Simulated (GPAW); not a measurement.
## Ir chain with one P atom in line: current against bias, fitted and tested on a withheld row

System: Ir chain with one P atom in line, 14 Ir and 1 P in the cell. Cell as run: a = 9.000, b = 9.000, c = 34.238 Å, angles 90.0, 90.0, 90.0°, 15 atoms. From the study “The basis that the transmission of an Ir chain with one P atom in line needs”.

Method: GPAW LCAO, PAW setups; Landauer transmission from Green's functions with principal layers (ASE), zero bias; GPAW LCAO, PAW setups; Landauer transmission from Green's functions with principal layers (ASE), zero bias (GPAW 26.7.0). Settings shared by all rows: DZP basis, PBE, grid spacing 0.2 Å, smearing width 0.1 eV, energies (-2, 2, 0.05) eV, broadening 0.0001 eV, 1×1×3 SCF mesh, 10 k-points along the leads, period 11.5 Å, temperature 500 K. The geometry was built from estimated bond lengths and not relaxed, so the numbers describe this model structure. The run had no spin polarisation, so a magnetic state, which chains and small molecules with open shells often have, wasn't tested. Spin-orbit coupling is left out, which matters for the heavy atoms here. The currents use the zero-bias T(E) throughout, which holds only while the bias is small against the distance to the nearest feature.

Current through one cell, from the zero-bias transmission. not self-consistent under bias; the bias window is split evenly.

Results; the value marked ? is withheld:

| bias (V) | current (μA) |
| --- | --- |
| 0.1 | 21.3 |
| 0.2 | 42.5 |
| 0.5 | 106.0 |
| 1 | 210.5 |
| 1.5 | ? |
| 2 | 412.4 |

Fit the rows given and predict the current at bias = 1.5 V.

**Law.** With a transmission fixed at zero bias and a window split evenly, the current is odd in the bias: the first term is the conductance and the next ones follow the change of the transmission across the window. In symbols, I = c1 V + c3 V³ + c5 V⁵, with current in μA.

**Fit.** Least squares on 5 rows gives c1 = 212.578, c3 = -2.2417 and c5 = 0.1618.

| bias (V) | computed | fit | computed − fit |
| --- | --- | --- | --- |
| 0.1 | 21.3 | 21.26 | 0.04 |
| 0.2 | 42.5 | 42.50 | 0.00 |
| 0.5 | 106.0 | 106.01 | -0.01 |
| 1 | 210.5 | 210.50 | 0.00 |
| 2 | 412.4 | 412.40 | 0.00 |

In this fit the linear term is a conductance of 2.74 G₀ (G₀ = 77.48 μS).

**Prediction.** At bias = 1.5 V the law predicts 312.53 μA. The computed value is 312.8 μA, 0.27 above the prediction (0.1 % of it). The row lies between fitted rows, so this is an interpolation. The miss is 13 times the rms residual of the fit, 0.02.

Measured cost: 2.8 min on 1 thread of Intel Xeon Platinum 8488C (Sapphire Rapids), shared host (GPAW, transmission, PBE, LCAO, PIr14, 15 atoms, k-mesh 1×1×3, basis dzp, transverse mesh 1×1).

[Hosts, paths, dates, database ids (printed as entryN), source tags and the programs' standing remarks are cut or masked in the printed files.]
